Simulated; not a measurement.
**BeH2 (model cell, started as CdI2 type): phonons and vibrational spectra**

How does BeH2 (model cell, started as CdI2 type) vibrate, and is this structure a minimum?

Method: DFT PBEsol, scalar-relativistic, plane waves, PAW.

The structure was built from a prototype and need not be the compound's stable phase.

## (1) The structure

Symmetry: P-3m1, No. 164, trigonal system. The conventional cell has a = 2.682 Å, b = 2.682 Å, c = 4.346 Å, α = 90.00°, β = 90.00°, γ = 120.00°. Nearest to Be lie 6 H at 1.89 Å. Nearest to H lie 3 Be at 1.89 Å. Farther neighbours are not listed.

## (2) Rough relaxation

The start is far from rest, so a relaxation with loose tolerances brings it close first.

input.yaml

```yaml
crystal:
  lattice:
    - [2.6825, 0.0, 0.0]
    - [-1.34125, 2.32311, 0.0]
    - [0.0, 0.0, 4.34565]
  atoms:
    - { symbol: Be, position: [0.0, 0.0, 0.0] }
    - { symbol: H, position: [0.333333, 0.666667, 0.25] }
    - { symbol: H, position: [0.666667, 0.333333, 0.75] }
kpoints:
  mp_grid: { grid: [9, 9, 6] }
hamiltonian:
  xc: pbesol
scf:
  occupations: { method: gaussian, width: 0.1 }
output:
  forces: true
  stress: true
  eigenvalues: true
relax:
  adjacent_minimum: "off"
  f_tol: 0.05
  max_steps: 80
  cell: { stress_tol: 0.5 }
```

The run is started by

```sh
dft run input.yaml --threads 4 --pin off --max-ram 7168MiB --backend cpu --events-out ev --progress --plain --runs-dir out
```

Numbers of over 12 decimals in the logs are rounded to 6 here.

What it wrote:

```text
[...]
F+E_penalty+E_count = -121.56002645 eV   max|allowed force component| = 2.168e-4 eV/Å   (the final SCF, on the basis selected at the relaxed cell)
  cell:  # Å, volume = 19.3169 Å³
    - [2.314166, 0, 0]
    - [-1.157083, 2.004127, 0]
    - [0, 0, 4.165035]
  atoms:
    - { symbol: Be, position: [0, 0, -2.661241281092291e-19] }
    - { symbol: H, position: [0.333333, 0.666667, 0.211606] }
    - { symbol: H, position: [0.666667, 0.333333, 0.788394] }
[key lines of the parts left out:]
SCF converged after 4 iterations
Free energy (F): -121.560026 eV
Fermi energy:    2.814227 eV
P = ⅓ Tr σ = -0.3327 GPa (-3.327 kbar)
```

Wall time 9.4 s (4 threads of Arm Neoverse N1, shared host); peak memory 0.28 GiB; 9.4 s of CPU time.

The steps of the relaxation:

```tsv
step	energy less that of the first step (eV)	largest force component (eV/Å)	pressure (GPa)	volume (Å³)
1	0.0000	1.2579	-20.40	27.08
2	-0.6466	0.4620	-13.78	23.74
3	-0.8796	0.0710	-6.58	21.23
4	-0.9374	0.0133	1.38	18.98
5	-0.9391	0.0008	-0.23	19.32
6*	-0.9359	0.0002	-0.33	19.32
```

Relaxation steps marked * repeat the geometry before them on a plane-wave basis chosen anew for their cell, so energy and pressure can jump there.

The run keeps the 12 symmetry operations that it works with, so distortions that break them were not tested.

```tsv
cell as run	before	after	change
a (Å)	2.683	2.314	-13.7 %
b (Å)	2.682	2.314	-13.7 %
c (Å)	4.346	4.165	-4.2 %
volume (Å³/atom)	9.03	6.44	-28.7 %
```

The atoms that moved most (Å, as changes of fractional coordinates times the final cell):

```tsv
atom	dx	dy	dz	length
H3	0.000	0.000	0.160	0.160
H2	0.000	0.000	-0.160	0.160
```

Final coordinates:

```xyz
3
Lattice="2.3142 0.0000 0.0000 -1.1571 2.0041 0.0000 0.0000 0.0000 4.1650" Properties=species:S:1:pos:R:3 pbc="T T T"
Be    0.0000    0.0000    0.0000
H     0.0000    1.3361    0.8813
H     1.1571    0.6680    3.2837
```

This step gave:

```yaml
pressure: -0.3327 GPa
gap_on_the_k_mesh: 3.955 eV
volume_per_atom: 6.439 Å³
direct_gap_on_mesh: 4.108 eV
```

In this step the volume went from 9.03 to 6.44 Å³/atom.

## (3) Bringing the structure to rest

Harmonic phonons are second derivatives at a point where the forces vanish, and they are wanted at zero stress, so atoms and cell are relaxed first.

input.yaml

```yaml
crystal:
  lattice:
    - [2.3141663038, 0.0, 0.0]
    - [-1.1570831519, 2.0041268077, 0.0]
    - [0.0, 0.0, 4.1650349327]
  atoms:
    - { symbol: Be, position: [0.0, 0.0, 0.0] }
    - { symbol: H, position: [0.3333333333, 0.6666666667, 0.2116056241] }
    - { symbol: H, position: [0.6666666667, 0.3333333333, 0.7883943759] }
kpoints:
  mp_grid: { grid: [12, 12, 6] }
hamiltonian:
  xc: pbesol
scf:
  occupations: { method: gaussian, width: 0.02 }
output:
  forces: true
  stress: true
  eigenvalues: true
  write_density: true
  write_potential: true
  elf: true
  volumetric_format: npy
relax:
  adjacent_minimum: "off"
  f_tol: 0.005
  max_steps: 80
  cell: { stress_tol: 0.05 }
```

What it wrote:

```text
[...]
Crystal: 3 atoms, lattice volume = 19.317 Å³
Basis set: ecut = 420 eV, 373 PW (Γ), exchange–correlation on 32×32×60 points (8 copies of the dense FFT grid, shifted against one another)
Bands: 6, of which v1, the nominal top of the filled ones, is band 2 counted from 1 (1 counted from 0)
Symmetry: 12 space group operations
[...]
k-points: 100 of 864
[...]
SCF iter   1: F=—  HF=-121.560298 eV  |F-HF|=—  |Δ(HF+E_count)|=         —  Δρ=6.65e-3  dr2=4.80e-3  ethr=1.77e-3  ⟨swp⟩=6.2  Hψ=5646  notcnv=0
[...]
SCF iter   6: F=-121.559450 eV  HF=-121.559450 eV  |F-HF|=1.18e-10  |Δ(HF+E_count)|=  3.41e-10  Δρ=8.21e-7  dr2=2.05e-10  ethr=7.70e-11  ⟨swp⟩=4.6  Hψ=2337  notcnv=0
SCF 1 converged in 6 iterations: F = -121.559450 eV  dr2 = 2.05e-10
[...]
relax step   1: F+E_penalty+E_count = -121.55945038 eV  Δ(F+E_penalty+E_count) = +0.000e0 eV  max|allowed force component| = 1.967e-4 eV/Å  Δτ_max = 0.0000 Å  P = -0.321 GPa  Ω = 19.317 Å³  (6 SCF iters, dr2 threshold 1.00e-7 eV, accepted)
Crystal: 3 atoms, lattice volume = 19.198 Å³
[...]
SCF iter   3: F=-121.559766 eV  HF=-121.559766 eV  |F-HF|=1.99e-8  |Δ(HF+E_count)|=   3.15e-6  Δρ=1.71e-5  dr2=3.47e-8  ethr=7.50e-9  ⟨swp⟩=6.8  Hψ=3180  notcnv=0
SCF 2 converged in 3 iterations: F = -121.559766 eV  dr2 = 3.47e-8
relax step   2: F+E_penalty+E_count = -121.55976574 eV  Δ(F+E_penalty+E_count) = -3.154e-4 eV  max|allowed force component| = 6.978e-3 eV/Å  Δτ_max = 0.0050 Å  P = -0.167 GPa  Ω = 19.198 Å³  energy of the carried Pulay correction = +1.657e-4 eV  (3 SCF iters, dr2 threshold 3.00e-7 eV, accepted)
Crystal: 3 atoms, lattice volume = 19.043 Å³
[...]
SCF iter   4: F=-121.560078 eV  HF=-121.560078 eV  |F-HF|=9.14e-9  |Δ(HF+E_count)|=   4.19e-8  Δρ=1.12e-5  dr2=1.13e-8  ethr=4.60e-9  ⟨swp⟩=8.8  Hψ=3810  notcnv=0
SCF 3 converged in 4 iterations: F = -121.560078 eV  dr2 = 1.13e-8
[...]
relax step   3: F+E_penalty+E_count = -121.56007842 eV  Δ(F+E_penalty+E_count) = -3.127e-4 eV  max|allowed force component| = 2.657e-3 eV/Å  Δτ_max = 0.0047 Å  P = +0.079 GPa  Ω = 19.043 Å³  energy of the carried Pulay correction = +3.861e-4 eV  (4 SCF iters, dr2 threshold 1.84e-7 eV, accepted)
[...]
relax step   4: F+E_penalty+E_count = -121.56016045 eV  Δ(F+E_penalty+E_count) = -8.204e-5 eV  max|allowed force component| = 2.137e-4 eV/Å  Δτ_max = 0.0026 Å  P = +0.044 GPa  Ω = 19.000 Å³  energy of the carried Pulay correction = +4.500e-4 eV  (4 SCF iters, dr2 threshold 4.32e-8 eV, accepted)
[...]
relax step   5: F+E_penalty+E_count = -121.56016725 eV  Δ(F+E_penalty+E_count) = -6.801e-6 eV  max|allowed force component| = 2.272e-5 eV/Å  Δτ_max = 0.0004 Å  P = +0.001 GPa  Ω = 18.999 Å³  energy of the carried Pulay correction = +4.534e-4 eV  (3 SCF iters, dr2 threshold 1.35e-8 eV, accepted)
[...]
SCF iter   4: F=-121.559719 eV  HF=-121.559719 eV  |F-HF|=1.38e-11  |Δ(HF+E_count)|=  3.10e-11  Δρ=3.04e-7  dr2=8.72e-12  ethr=1.00e-12  ⟨swp⟩=4.1  Hψ=2215  notcnv=0
SCF 6 converged in 4 iterations: F = -121.559719 eV  dr2 = 8.72e-12
relax step   6: F+E_penalty+E_count = -121.55971904 eV  Δ(F+E_penalty+E_count) = +4.482e-4 eV  max|allowed force component| = 1.980e-4 eV/Å  Δτ_max = 0.0000 Å  P = -0.018 GPa  Ω = 18.999 Å³  stress off target by 3.40e-2 GPa  SCF on the basis re-selected at this cell (its energy is not comparable with the rows above)  (4 SCF iters)
[...]
SCF converged after 4 iterations
Free energy (F): -121.559719 eV
[...]
Internal energy: -121.559719 eV  (E = F + TS)
E sigma→0 (E₀):  -121.559719 eV
Fermi energy:    3.023357 eV
[...]
--- Forces (eV/Å), atoms counted from 1 ---
  atom   1  Be     0.00000000     0.00000000     0.00000000
  atom   2  H     -0.00000000     0.00000000     0.00019802
  atom   3  H      0.00000000    -0.00000000    -0.00019802
  max |Σ_I F_I| component: 0.00e0 eV/Å
--- Stress (GPa, compression-positive) ---
       -0.009291      -0.000000      -0.000000
        0.000000      -0.009291       0.000000
       -0.000000       0.000000      -0.033993
  P = ⅓ Tr σ = -0.0175 GPa (-0.175 kbar)
--- Band table (eV; the first three rows and the last of 100) ---
[...]
--- Relaxed structure (5 steps of the walk, 5 accepted, 1 SCFs on fresh bases) ---
[...]
cell:  # Å, volume = 18.9989 Å³
    - [2.310276, 0, -2.5399284543312396e-18]
    - [-1.155138, 2.000758, 1.2699642271656198e-18]
    - [-4.571361496969846e-18, 0, 4.110273]
  atoms:
    - { symbol: Be, position: [0, 0, 0.0] }
    - { symbol: H, position: [0.333333, 0.666667, 0.214639] }
    - { symbol: H, position: [0.666667, 0.333333, 0.785361] }
```

Elapsed: 9.9 s, on 4 threads; peak memory 0.29 GiB.

Step by step:

```tsv
step	energy less that of the first step (eV)	largest force component (eV/Å)	pressure (GPa)	volume (Å³)
1	0.0000	0.0002	-0.32	19.32
2	-0.0003	0.0070	-0.17	19.20
3	-0.0006	0.0027	0.08	19.04
4	-0.0007	0.0002	0.04	19.00
5	-0.0007	0.0000	0.00	19.00
6*	-0.0003	0.0002	-0.02	19.00
```

Relaxation steps marked * repeat the geometry before them on a plane-wave basis chosen anew for their cell, so energy and pressure can jump there.

The run keeps the 12 symmetry operations that it works with, so distortions that break them were not tested.

```tsv
conventional cell, symmetrised	before	after	change
a (Å)	2.314	2.310	-0.2 %
b (Å)	2.314	2.310	-0.2 %
c (Å)	4.165	4.110	-1.3 %
volume (Å³/atom)	6.44	6.33	-1.6 %
```

The atoms that moved most (Å, as changes of fractional coordinates times the final cell):

```tsv
atom	dx	dy	dz	length
H3	0.000	0.000	-0.012	0.012
H2	0.000	0.000	0.012	0.012
```

Final coordinates:

```cif
data_structure
_symmetry_space_group_name_H-M 'P 1'
_symmetry_Int_Tables_number 1
_cell_length_a 2.3103
_cell_length_b 2.3103
_cell_length_c 4.1103
_cell_angle_alpha 90.000
_cell_angle_beta 90.000
_cell_angle_gamma 120.000
_cell_volume 19.00
loop_
_atom_site_label
_atom_site_type_symbol
_atom_site_fract_x
_atom_site_fract_y
_atom_site_fract_z
_atom_site_occupancy
Be1 Be 0.00000 0.00000 0.00000 1
H2 H 0.33333 0.66667 0.21464 1
H3 H 0.66667 0.33333 0.78536 1
```

This step gave:

| Quantity | Value |
| --- | --- |
| pressure | -0.01752 GPa |
| gap on the k-mesh | 3.823 eV |
| volume per atom | 6.333 Å³ |
| direct gap on mesh | 4.200 eV |

Electrostatic potential energy in the ac plane at fractional y = 0.000, with atoms of Be within 0.2 Å of it. With pseudopotentials it is smooth inside the atoms' cores, unlike the true potential.

Values in eV, 21 rows by 12 columns:
```
-43 -43 -32 -17  -5   0   1   0  -5 -17 -32 -43
-35 -32 -23 -10  -2   0   2   1  -2 -10 -23 -32
-19 -17 -10  -3   0   1   2   1   0  -3 -10 -17
 -5  -4  -2   0   2   2   2   2   1   0  -2  -4
  1   1   2   3   3   3   3   3   3   3   2   1
  4   4   4   4   5   4   4   4   4   5   4   4
  5   5   6   6   6   5   5   6   6   6   6   5
  6   6   6   6   6   6   6   6   6   6   6   6
  7   7   7   7   7   7   7   7   7   7   7   7
  7   7   7   7   7   7   7   7   7   7   7   7
  7   7   7   7   7   7   7   7   7   7   7   7
  7   7   7   7   7   7   7   7   7   7   7   7
  6   6   6   6   6   6   6   6   6   6   6   6
  5   5   6   6   6   6   5   5   6   6   6   5
  4   4   4   5   4   4   4   4   5   4   4   4
  1   1   2   3   3   3   3   3   3   3   2   1
 -5  -4  -2   0   1   2   2   2   2   0  -2  -4
-19 -17 -10  -3   0   1   2   1   0  -3 -10 -17
-35 -32 -23 -10  -2   1   2   0  -2 -10 -23 -32
-43 -43 -32 -17  -5   0   1   0  -5 -17 -32 -43
-43 -43 -36 -20  -6  -1   1  -1  -6 -20 -36 -43
```
Columns run along a (2.3 Å; values clipped at the 3rd and 97th percentile), rows up along c (4.1 Å). Atoms in or near the plane, at fractional coordinates: Be at (0.00, 0.00).

ELF in the ac plane at fractional y = 0.000, with atoms of Be within 0.2 Å of it. It is the smooth field of the valence electrons, not physical close to the nuclei.

Ten even steps from '0' (0.00) to '9' (0.88):
```
000245554200
001466766410
113578887531
224689998642
223589998632
223578987532
112357875321
001123432110
000001110000
000000000000
000000000000
000001110000
001123432110
112357875321
223578987532
223689998532
224689998642
113578887531
001466766410
000245554200
000134443100
```
Columns run along a (2.3 Å), rows up along c (4.1 Å). Atoms in or near the plane, at fractional coordinates: Be at (0.00, 0.00).

Valence density in the ac plane at fractional y = 0.000, with atoms of Be within 0.2 Å of it. It is the smooth field of the valence electrons, not physical close to the nuclei.

Ten even steps from '0' (0.02 e/Å³) to '9' (0.34 e/Å³):
```
125788888752
446789998764
556789998765
455689997655
334567876543
223345554332
111223332211
000111111100
000000000000
000000000000
000000000000
000000000000
000111111100
111223332211
223345554332
334567876543
455679998655
556789998765
446789998764
125788888752
014678887641
```
Columns run along a (2.3 Å), rows up along c (4.1 Å). Atoms in or near the plane, at fractional coordinates: Be at (0.00, 0.00).

In this step the volume went from 6.44 to 6.33 Å³/atom.

## (4) Relaxing to small forces for the phonons

Phonons need a cell at rest on their own settings, so the relaxation is repeated with tight tolerances on forces and stress on the k mesh and occupations of the first response run.

input.yaml

```yaml
crystal:
  lattice:
    - [2.3102763441, 0.0, 0.0]
    - [-1.1551381721, 2.0007580038, 0.0]
    - [0.0, 0.0, 4.1102733337]
  atoms:
    - { symbol: Be, position: [0.0, 0.0, 0.0] }
    - { symbol: H, position: [0.3333333333, 0.6666666667, 0.2146392683] }
    - { symbol: H, position: [0.6666666667, 0.3333333333, 0.7853607317] }
kpoints:
  mp_grid: { grid: [12, 12, 6] }
hamiltonian:
  xc: pbesol
scf:
  occupations: { method: fixed }
output:
  forces: true
  stress: true
  eigenvalues: true
relax:
  adjacent_minimum: "off"
  f_tol: 0.001
  max_steps: 60
  cell: { stress_tol: 0.01 }
```

What it wrote:

```text
[...]
Crystal: 3 atoms, lattice volume = 18.999 Å³
Basis set: ecut = 420 eV, 373 PW (Γ), exchange–correlation on 32×32×60 points (8 copies of the dense FFT grid, shifted against one another)
Bands: 6, of which v1, the nominal top of the filled ones, is band 2 counted from 1 (1 counted from 0)
Symmetry: 12 space group operations
[...]
k-points: 100 of 864
[...]
--- Band table (eV; the first three rows and the last of 100) ---
[...]
--- Relaxed structure (3 steps of the walk, 3 accepted, 1 SCFs on fresh bases) ---
[...]
cell:  # Å, volume = 18.9609 Å³
    - [2.310162, 2.886608110321164e-11, 0]
    - [-1.155081, 2.000659, 0]
    - [0, 0, 4.102460]
  atoms:
    - { symbol: Be, position: [0, 0, 0] }
    - { symbol: H, position: [0.333333, 0.666667, 0.215050] }
    - { symbol: H, position: [0.666667, 0.333333, 0.784950] }
[key lines of the parts left out:]
SCF converged after 5 iterations
Free energy (F): -121.559716 eV
Fermi energy:    1.129475 eV
P = ⅓ Tr σ = -0.0013 GPa (-0.013 kbar)
```

The job ended after 7.5 s (4 threads; peak memory 0.28 GiB).

The steps of the relaxation:

```tsv
step	energy less that of the first step (eV)	largest force component (eV/Å)	pressure (GPa)	volume (Å³)
1	0.0000	0.0002	-0.02	19.00
2	0.0000	0.0002	-0.01	18.99
3	-0.0001	0.0002	0.00	18.96
4*	0.0000	0.0002	0.00	18.96
```

Relaxation steps marked * repeat the geometry before them on a plane-wave basis chosen anew for their cell, so energy and pressure can jump there.

Forces are held to the 12 operations that the run works with; a distortion that breaks them can't arise in this run.

```tsv
conventional cell, symmetrised	before	after	change
a (Å)	2.310	2.310	-0.0 %
b (Å)	2.310	2.310	-0.0 %
c (Å)	4.110	4.102	-0.2 %
volume (Å³/atom)	6.33	6.32	-0.2 %
```

Final coordinates:

```xyz
3
Lattice="2.3102 0.0000 0.0000 -1.1551 2.0007 0.0000 0.0000 0.0000 4.1025" Properties=species:S:1:pos:R:3 pbc="T T T"
Be    0.0000    0.0000    0.0000
H     0.0000    1.3338    0.8822
H     1.1551    0.6669    3.2202
```

This step gave:

```yaml
pressure: -0.001341 GPa
gap_on_the_k_mesh: 3.815 eV
volume_per_atom: 6.320 Å³
direct_gap_on_mesh: 4.194 eV
```

The largest force component left is 0.22 meV/Å and the pressure is -0.001 GPa, within the tolerances set. The cell now holds 6.32 Å³/atom.

(Part 1 of 3 ends here.)

[Logs are printed without paths, hosts, clocks, repeated set-up lines and the standing remarks that a program may print on its own settings, such as how far it seeks lower states.]

[Hosts, paths, dates, database ids (printed as entryN), source tags and the programs' standing remarks are cut or masked in the printed files.]
